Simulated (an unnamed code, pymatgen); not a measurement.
# An unknown phase: cell and symmetry from its lines

Radiation: neutrons of λ = 2.0775 Å. One phase. Its formula is LuScAl5.

Simulated with pymatgen: kinematic powder neutron diffraction, constant wavelength, bound coherent scattering lengths of natural elements, Lorentz factor 1/(sin² θ cos θ), nuclear scattering alone; isotropic B of 0.55 Å² (Lu), 0.67 Å² (Sc) and 1.05 Å² (Al). Listed are the 25 strongest lines between 5° and 120°.

```
 2θ (°)   d (Å)      I
 29.328  4.1033   28.3
 29.415  4.0914    4.7
 32.902  3.6680   12.6
 41.955  2.9015    4.8
 42.020  2.8973   28.8
 52.066  2.3668  100.0
 54.425  2.2715    4.9
 60.835  2.0517   38.3
 61.031  2.0457   18.8
 68.951  1.8351   12.5
 68.997  1.8340    4.3
 69.135  1.8308   12.4
 70.917  1.7906    6.4
 76.688  1.6744   21.5
 76.821  1.6719    3.9
 86.038  1.5226    4.8
 91.452  1.4507   21.5
 91.624  1.4486   42.4
 98.830  1.3678    4.1
 99.004  1.3660   16.4
106.405  1.2972    7.9
106.763  1.2942    7.9
114.242  1.2369   74.4
114.619  1.2343   36.4
116.523  1.2214    3.9
```

**Task.** Index the lines, give the cell and say what the absences tell of the space group.

A cell with tetragonal axes accounts for every line: 1/d² = (h² + k²)/a² + l²/c². Least squares over the listed lines gives 1/a² = 0.059392 and 1/c² = 0.014935 Å⁻².

| 2θ (°) | 1/d² obs | hkl | 1/d² calc |
| --- | --- | --- | --- |
| 29.328 | 0.05939 | 100 | 0.05939 |
| 29.415 | 0.05974 | 002 | 0.05974 |
| 32.902 | 0.07433 | 101 | 0.07433 |
| 41.955 | 0.11878 | 110 | 0.11878 |
| 42.020 | 0.11913 | 102 | 0.11913 |
| 52.066 | 0.17852 | 112 | 0.17852 |
| 54.425 | 0.19381 | 103 | 0.19380 |
| 60.835 | 0.23757 | 200 | 0.23757 |
| 61.031 | 0.23895 | 004 | 0.23895 |
| 68.951 | 0.29696 | 210 | 0.29696 |
| 68.997 | 0.29730 | 202 | 0.29731 |
| 69.135 | 0.29835 | 104 | 0.29835 |
| 70.917 | 0.31189 | 211 | 0.31189 |
| 76.688 | 0.35669 | 212 | 0.35670 |

(The table shows the first 14 lines; the rest index alike.) Cell: a = 4.1033 Å, c = 8.1828 Å; volume 137.8 Å³.

In the true structure no condition holds for general hkl: the lattice is primitive. The space group sets no further condition on zones or rows. Absences alone leave P4, P-4, P4/m, P422, P4mm, P-42m, P-4m2 and P4/mmm; intensities must choose among them. The listed lines don't settle it: they also obey conditions that the true group lacks (for one, hhl: l=2n), since the lines that break them are weak, overlapped or out of range. Groups such as P4_2mc, P-42c, P4_2/mmc, P4_2, P4_2/m and P4_222, each with conditions of its own, can't be excluded from this list.

In the model, 1 formula unit of LuScAl5 fills the cell, 19.7 Å³ a site, density 4.28 g/cm³.

Structure used (LuScAl5, P4/mmm (no. 123)):

```
site  atom    x    y       z
  1a    Lu    0    0       0
  1b    Sc    0    0     1/2
  4i    Al  1/2    0  0.7430
  1c    Al  1/2  1/2       0
```

A made-up structure: cell and coordinates come from a PBEsol relaxation of a made-up starting structure.

Run times and hardware (LuScAl5), all on 4 threads of AMD EPYC 9R14 (Zen 4), shared host:

| program | run | level | atoms | k-mesh | cutoff | wall time |
| --- | --- | --- | --- | --- | --- | --- |
| pymatgen | neutron powder pattern | – | – | – | – | 1.4 s |
| unnamed code | cell relaxation | PBEsol | 7 | 6×6×4 | 420 eV | 20 s |

[Logs are printed without paths, hosts, clocks, repeated set-up lines and the standing remarks that a program may print on its own settings, such as how far it seeks lower states.]

[A formula made up here can match a known compound.]
